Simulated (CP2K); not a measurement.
# Inner-shell spectrum of 4-aminopyridine

Where do the core excitations of 4-aminopyridine lie (N K edge), and which settings decide that?

Main program and level: CP2K 2026.2; linear-response TDDFT with core-valence separation, all-electron GAPW.

## (1) The structure

Bond lengths: N1–C2 1.400 Å, C2–C3 1.392 Å, C3–C4 1.387 Å, C4–N5 1.349 Å, N5–C6 1.349 Å, C2–C7 1.392 Å, C6–C7 1.387 Å, N1–H8 1.015 Å, N1–H9 1.015 Å, C3–H10 1.084 Å, C4–H11 1.086 Å, C6–H12 1.086 Å, C7–H13 1.084 Å. Angles: N1–C2–C3 120.4°, N1–C2–C7 120.4°, C3–C2–C7 118.2°, C2–N1–H8 114.1°, C2–N1–H9 114.1°, H8–N1–H9 112.2°, C2–C3–C4 118.8°, C2–C3–H10 121.4°, C4–C3–H10 119.9°, C3–C4–N5 123.9°, C3–C4–H11 120.9°, N5–C4–H11 115.2°, C4–N5–C6 116.3°, N5–C6–C7 123.9°.

## (2) Relaxing the start structure

The start structure is a rough guess, built from the bonding pattern.

Contents of run.inp:

```
&GLOBAL
  PROJECT mol
  RUN_TYPE GEO_OPT
  PRINT_LEVEL LOW
  PREFERRED_DIAG_LIBRARY SCALAPACK
&END GLOBAL
&MOTION
  &GEO_OPT
    OPTIMIZER BFGS
    MAX_ITER 60
    MAX_FORCE 6.0E-4
    MAX_DR 6.0E-3
    RMS_DR 3.0E-3
  &END GEO_OPT
&END MOTION
&FORCE_EVAL
  &DFT
    BASIS_SET_FILE_NAME BASIS_MOLOPT_UZH
    POTENTIAL_FILE_NAME POTENTIAL_UZH
    CHARGE 0
    &MGRID
      CUTOFF 320
      REL_CUTOFF 40
    &END MGRID
    &SCF
      EPS_SCF 1.0E-6
      MAX_SCF 60
    &END SCF
    &XC
      &XC_FUNCTIONAL PBE
      &END XC_FUNCTIONAL
    &END XC
  &END DFT
  &SUBSYS
    &CELL
      ABC 12 12 12
      PERIODIC XYZ
    &END CELL
    &TOPOLOGY
      &CENTER_COORDINATES
      &END CENTER_COORDINATES
    &END TOPOLOGY
    &COORD
      N     2.050600   -0.243400    0.387700
      C     0.696300   -0.054000    0.086700
      C    -0.016600    0.990200    0.669500
      C    -1.381700    1.075200    0.441200
      N    -2.078700    0.181200   -0.290200
      C    -1.378200   -0.857400   -0.790800
      C    -0.012900   -1.024900   -0.615100
      H     2.550800   -0.809400   -0.290800
      H     2.548200    0.612000    0.615300
      H     0.473200    1.729500    1.292100
      H    -1.968600    1.885300    0.864000
      H    -1.962200   -1.584200   -1.347700
      H     0.479900   -1.900100   -1.021700
    &END COORD
    &KIND N
      BASIS_SET TZV2P-MOLOPT-PBE-GTH-q5
      POTENTIAL GTH-PBE-q5
    &END KIND
    &KIND C
      BASIS_SET TZV2P-MOLOPT-PBE-GTH-q4
      POTENTIAL GTH-PBE-q4
    &END KIND
    &KIND H
      BASIS_SET TZV2P-MOLOPT-PBE-GTH-q1
      POTENTIAL GTH-PBE-q1
    &END KIND
  &END SUBSYS
&END FORCE_EVAL
```

On the command line:

```
$ OMP_NUM_THREADS=2 cp2k.psmp -i run.inp -o run.out
```

Numbers of over 12 decimals in the logs are rounded to 6 here.

Output:

```text
 [... set-up and first SCF ...]
    16 DIIS/Diag.  0.11E-05    1.8     0.00000085       -51.8927506341 -6.67E-12
  *** SCF run converged in    16 steps ***
  Electronic density on regular grids:        -35.9999999999        0.0000000001
  Core density on regular grids:               35.9999999975       -0.0000000025
  Total charge density on r-space grids:       -0.0000000024
  Total charge density g-space grids:          -0.0000000024
  Overlap energy of the core charge distribution:               2.81138e-06
[...]
Total charge density on r-space grids:       -0.0000000023
  Total charge density g-space grids:          -0.0000000023
  Overlap energy of the core charge distribution:               2.34643e-06
  Self energy of the core charge distribution:               -124.791425
  Core Hamiltonian energy:                                     38.466894
  Hartree energy:                                              50.332932
  Exchange-correlation energy:                                -15.903267
  Total energy:                                               -51.894864
 ENERGY| Total FORCE_EVAL ( QS ) energy [hartree]            -51.894864
```

Elapsed: 5.1 min, on 2 threads of Arm Neoverse N1, shared host; peak memory 0.99 GiB.

The optimisation converged. Bond lengths (Å): N1–C2 1.385, C2–C3 1.408, C2–C7 1.408, C3–C4 1.393, C4–N5 1.348, N5–C6 1.348, C6–C7 1.393, N–H 1.014, C–H 1.091 to 1.094.

## (3) N K edge, PBEh(45%), aug-cc-pVDZ

One atom of each bonding pattern is excited: N1 (bonded to C and 2 H) and N5 (bonded to 2 C).

Contents of run.inp:

```
&GLOBAL
  PROJECT mol
  RUN_TYPE ENERGY
  PRINT_LEVEL LOW
  PREFERRED_DIAG_LIBRARY SCALAPACK
&END GLOBAL
&FORCE_EVAL
  &DFT
    BASIS_SET_FILE_NAME EMSL_BASIS_SETS
    POTENTIAL_FILE_NAME POTENTIAL
    AUTO_BASIS RI_XAS MEDIUM
    CHARGE 0
    &MGRID
      CUTOFF 300
      REL_CUTOFF 50
      NGRIDS 5
    &END MGRID
    &QS
      METHOD GAPW
    &END QS
    &POISSON
      PERIODIC NONE
      PSOLVER WAVELET
    &END POISSON
    &SCF
      SCF_GUESS ATOMIC
      EPS_SCF 1.0E-07
      MAX_SCF 60
    &END SCF
    &XC
      &XC_FUNCTIONAL
        &HYB_GGA_XC_PBEH
          _BETA 0.45
        &END HYB_GGA_XC_PBEH
      &END XC_FUNCTIONAL
      &HF
        FRACTION 0.45
        &MEMORY
          MAX_MEMORY 6000
        &END MEMORY
      &END HF
    &END XC
    &XAS_TDP
      &DONOR_STATES
        DEFINE_EXCITED BY_INDEX
        ATOM_LIST 1 5
        STATE_TYPES 1s 1s
        N_SEARCH 7
        LOCALIZE
      &END DONOR_STATES
      TAMM_DANCOFF T
      N_EXCITED 30
      GRID N 150 200
      &KERNEL
        RI_REGION 3
        &XC_FUNCTIONAL
          &HYB_GGA_XC_PBEH
            _BETA 0.45
          &END HYB_GGA_XC_PBEH
        &END XC_FUNCTIONAL
        &EXACT_EXCHANGE
          FRACTION 0.45
        &END EXACT_EXCHANGE
      &END KERNEL
    &END XAS_TDP
    &LOCALIZE
    &END LOCALIZE
  &END DFT
  &SUBSYS
    &CELL
      ABC 13 13 13
      PERIODIC NONE
    &END CELL
    &TOPOLOGY
      &CENTER_COORDINATES
      &END CENTER_COORDINATES
    &END TOPOLOGY
    &COORD
      N     2.060736   -0.231934    0.359530
      C     0.705198   -0.078568    0.122194
      C    -0.021172    0.998838    0.664312
      C    -1.394937    1.068990    0.445229
      N    -2.107130    0.170273   -0.262718
      C    -1.397236   -0.852613   -0.779104
      C    -0.023843   -1.024928   -0.622888
      H     2.575136   -0.842530   -0.265947
      H     2.576935    0.591743    0.649014
      H     0.480652    1.767724    1.253320
      H    -1.963870    1.902451    0.866148
      H    -1.967032   -1.585331   -1.357225
      H     0.476562   -1.884115   -1.071863
    &END COORD
    &KIND N
      BASIS_SET aug-cc-pVDZ
      POTENTIAL ALL
    &END KIND
    &KIND C
      BASIS_SET aug-cc-pVDZ
      POTENTIAL ALL
    &END KIND
    &KIND H
      BASIS_SET aug-cc-pVDZ
      POTENTIAL ALL
    &END KIND
  &END SUBSYS
&END FORCE_EVAL
```

Output:

```text
[banner, memory and clock lines left out]
 [... set-up lines ...]
 [... banner ...]
 TOTAL NUMBERS AND MAXIMUM NUMBERS
  Total number of            - Atomic kinds:                                   3
                             - Atoms:                                         13
                             - Shell sets:                                    86
                             - Shells:                                        93
                             - Primitive Cartesian functions:                161
                             - Cartesian basis functions:                    229
                             - Spherical basis functions:                    215
  Maximum angular momentum of the orbital basis functions:                     2
 SCF PARAMETERS         Density guess:                                    ATOMIC
                        max_scf:                                              60
                        max_scf_history:                                       0
                        max_diis:                                              4
                        eps_scf:                                        1.00E-07
                        eps_scf_history:                                0.00E+00
                        eps_diis:                                       1.00E-01
                        eps_eigval:                                     1.00E-05
                        level_shift [a.u.]:                             0.000000
                        Mixing method:                           DIRECT_P_MIXING
                        No outer SCF
 Extrapolation method: initial_guess
 Number of electrons:                                                         50
 Number of occupied orbitals:                                                 25
 Number of molecular orbitals:                                                25
 Number of orbital functions:                                                215
 Number of independent orbital functions:                                    215
 SCF WAVEFUNCTION OPTIMIZATION
  Step     Update method      Time    Convergence         Total energy    Change
     1 P_Mix/Diag. 0.40E+00   32.4     1.51200544      -305.5757158375 -3.06E+02
     2 P_Mix/Diag. 0.40E+00    5.9     0.86977844      -304.4247821781  1.15E+00
     3 P_Mix/Diag. 0.40E+00    5.8     0.52635008      -303.8970797063  5.28E-01
     4 P_Mix/Diag. 0.40E+00    5.8     0.31631872      -303.6432802727  2.54E-01
     5 P_Mix/Diag. 0.40E+00    5.8     0.18894184      -303.5144078609  1.29E-01
     6 P_Mix/Diag. 0.40E+00    5.8     0.11196233      -303.4457749282  6.86E-02
     7 P_Mix/Diag. 0.40E+00    5.7     0.06580814      -303.4078296070  3.79E-02
     8 DIIS/Diag.  0.15E-02    5.8     0.06397943      -303.3862716049  2.16E-02
     9 DIIS/Diag.  0.15E-03    5.8     0.00023224      -303.3557702425  3.05E-02
    10 DIIS/Diag.  0.88E-04    5.8     0.00057376      -303.3557703373 -9.48E-08
    11 DIIS/Diag.  0.14E-03    5.9     0.00020467      -303.3557703723 -3.50E-08
    12 DIIS/Diag.  0.13E-04    5.8     0.00004937      -303.3557703923 -2.00E-08
    13 DIIS/Diag.  0.83E-05    5.8     0.00000458      -303.3557703926 -3.25E-10
    14 DIIS/Diag.  0.40E-05    5.8     0.00000230      -303.3557703927 -5.56E-11
    15 DIIS/Diag.  0.12E-05    6.0     0.00000173      -303.3557703927 -1.71E-11
    16 DIIS/Diag.  0.22E-06    5.8     0.00000044      -303.3557703927 -2.10E-12
    17 DIIS/Diag.  0.20E-06    5.9     0.00000014      -303.3557703927  5.68E-14
    18 DIIS/Diag.  0.10E-06    6.2     0.00000005      -303.3557703927 -1.14E-13
  *** SCF run converged in    18 steps ***
  Electronic density on regular grids:        -36.9244478084       13.0755521916
  Core density on regular grids:               50.0000000000       -0.0000000000
  Hard and soft densities (Lebedev):         -270.9480232881     -257.8724707148
  Total Rho_soft + Rho1_hard - Rho1_soft      -50.0000003816
  Total charge density (r-space):              -0.0000003816
  Total Rho_soft + Rho0_soft (g-space):        -0.0000004507
  Overlap energy of the core charge distribution:               8.91029e-06
  Self energy of the core charge distribution:               -249.625730
  Core Hamiltonian energy:                                    -48.592775
  Hartree energy:                                              95.832448
  Exchange-correlation energy:                                 -9.744297
  Hartree-Fock Exchange energy:                               -18.557177
  GAPW| Exc from hard and soft atomic rho1:                   -14.537762
  GAPW| local Eh = 1 center integrals:                        -58.130486
  Total energy:                                              -303.355770
  !===========================================================================!
  !                              XAS TDP                                      !
  !    Starting TDDFPT driven X-rays absorption spectroscopy calculations     !
  !===========================================================================!
  # Create and initialize the XAS_TDP environment
 LOCALIZE| The spread relative to a set of orbitals is computed
 LOCALIZE| Orbitals to be localized: Those with index between          1 and        7
 LOCALIZE| Spread defined by the Berry phase operator
 LOCALIZE| Optimal unitary transformation generated by Jacobi algorithm
  XAS_TDP| Reference calculation: Restricted Closed-Shell Kohn-Sham
  XAS_TDP| Tamm-Dancoff Approximation (TDA): On
  XAS_TDP| Transition Dipole Representation: VELOCITY
  XAS_TDP| EPS_PGF_XAS: 1.0E-05 (= EPS_PGF_ORB)
  XAS_TDP| EPS_FILTER: 1.0E-10
  XAS_TDP| Radial Grid(s) Info: Kind,  na,  nr
                                   N, 150, 200
  XAS_TDP| RI Region's Radius:  3.00 Ang
  XAS_TDP| XC Kernel Functional(s) used for the kernel:
 [... set-up lines ...]
  XAS_TDP| Exact Exchange Kernel: Yes
  EXACT_EXCHANGE| Scale: 0.450
  EXACT_EXCHANGE| Potential : Coulomb
  EXACT_EXCHANGE| EPS_SCREENING: 1.0E-08
  XAS_TDP| Overlap matrix occupation:  1.00
  # Localizing core orbitals for better identification
    Spread Functional     sum_in -w_i ln(|z_in|^2)    sum_in w_i(1-|z_in|^2)
                          sum_in w_i(1-|z_in|^2)/n
    Initial Spread (Berry) :                11.6422344039       10.7779803272
                                             1.5397114753
    Localization by iterative Jacobi rotation
    Localization  for spin   1 converged in      3 iterations
    Spread Functional     sum_in -w_i ln(|z_in|^2)    sum_in w_i(1-|z_in|^2)
                          sum_in w_i(1-|z_in|^2)/n
    Total Spread (Berry) :                   0.6339772553        0.6333398658
                                             0.0904771237
  # Diagonalize localized MOs wrt the KS matrix in the subspace of each excited
    atom for better donor state identification.
  # Assign the relevant subset of the    7  lowest energy MOs to excited atoms
                    Associated    Associated        Distance to   MO spread (Ang^2)
  Spin  MO index    atom index     atom kind    MO center (Ang)   -w_i ln(|z_ij|^2)
     1         1             1             N          8.468E-05           1.985E-02
     1         2             5             N          1.842E-04           1.985E-02
  # Integrating the xc kernel on the atomic grids ...
      Excited atom, natoms in RI_REGION:
                 1                    8
                 5                    8
  # Computing the RI 3-center Coulomb integrals ...
  # Computing the RI 3-center Exchange integrals for batch    1(/   1) of 2 atoms of kind: N
  # Start of calculations for donor state of type 1s for atom   1 of kind N
    The following localized MO(s) have been associated with the donor state(s)
    based on the overlap with the components of a minimal STO basis:
                                             Spin   MO index     overlap(sum)
                                                1          1          0.99214
    The next best overlap for spin 1 is 0.00000 for MO with index    1
    Mulliken population analysis retricted to the associated MO(s) yields:
                                                  Spin  MO index     charge
                                                     1         1      0.992
    Calculations done:
    First singlet XAS excitation energy (eV):                398.143192
  # Start of calculations for donor state of type 1s for atom   5 of kind N
    The following localized MO(s) have been associated with the donor state(s)
    based on the overlap with the components of a minimal STO basis:
                                             Spin   MO index     overlap(sum)
                                                1          2          0.99213
    The next best overlap for spin 1 is 0.00000 for MO with index    1
    Mulliken population analysis retricted to the associated MO(s) yields:
                                                  Spin  MO index     charge
                                                     1         2      0.992
    Calculations done:
    First singlet XAS excitation energy (eV):                395.157124
  !===========================================================================!
  !     End of TDDFPT driven X-rays absorption spectroscopy calculations      !
  !===========================================================================!
 ENERGY| Total FORCE_EVAL ( QS ) energy [hartree]           -303.355770
```

The job ended after 2.5 min (2 threads; peak memory 2.3 GiB; 4.5 min of CPU time).

215 basis functions. The leading line of an atom is its first one with 35 % of the strongest within 2.5 eV of its lowest line over the strength cut. The first lines with a strength over 0.0015, states within 0.01 eV together:

```
                    atom  energy (eV)  states  strength, one atom
N1 (bonded to C and 2 H)       398.14       1              0.0071
                               398.32       1              0.0133
                               398.96       1              0.0225
                               399.40       1              0.0035
                               400.71       1              0.0105
                               400.73       1              0.0043
                               400.96       1              0.0054
      N5 (bonded to 2 C)       395.16       1              0.0494
                               400.74       1              0.0038
                               401.43       1              0.0021
                               401.67       1              0.0018
                               401.96       1              0.0020
                               402.02       1              0.0016
                               402.07       1              0.0041
```

On this uncorrected scale the thresholds (GW2X ionisation energy less its shift, from the run below) lie at N1 401.1 and N5 400.1 eV; lines above them are discretised continuum.

Broadened with Gaussians of full width 0.5 eV, alike atoms added (oscillator strength per eV; rows of zeros left out):

```
E (eV)    sum     N1     N5
394.50  0.001  0.000  0.001
394.75  0.015  0.000  0.015
395.00  0.071  0.000  0.071
395.25  0.084  0.000  0.084
395.50  0.025  0.000  0.025
395.75  0.002  0.000  0.002
397.75  0.003  0.003  0.000
398.00  0.019  0.019  0.000
398.25  0.035  0.035  0.000
398.50  0.025  0.025  0.000
398.75  0.030  0.029  0.000
399.00  0.044  0.043  0.001
399.25  0.023  0.022  0.002
399.50  0.008  0.008  0.001
399.75  0.004  0.002  0.002
400.00  0.004  0.001  0.003
400.25  0.006  0.004  0.002
400.50  0.023  0.018  0.005
400.75  0.044  0.035  0.009
401.00  0.033  0.027  0.005
401.25  0.020  0.016  0.004
401.50  0.018  0.011  0.007
401.75  0.021  0.007  0.014
402.00  0.039  0.011  0.028
402.25  0.039  0.012  0.026
402.50  0.021  0.008  0.013
402.75  0.014  0.010  0.004
403.00  0.014  0.011  0.003
403.25  0.022  0.012  0.010
403.50  0.052  0.023  0.029
403.75  0.085  0.040  0.045
```

(Continued in part 2 of 2.)

[Banner, clock and machine lines of the logs are left out without a mark of their own.]

[Logs are printed without paths, hosts, clocks, repeated set-up lines and the standing remarks that a program may print on its own settings, such as how far it seeks lower states.]

[Hosts, paths, dates, database ids (printed as entryN), source tags and the programs' standing remarks are cut or masked in the printed files.]
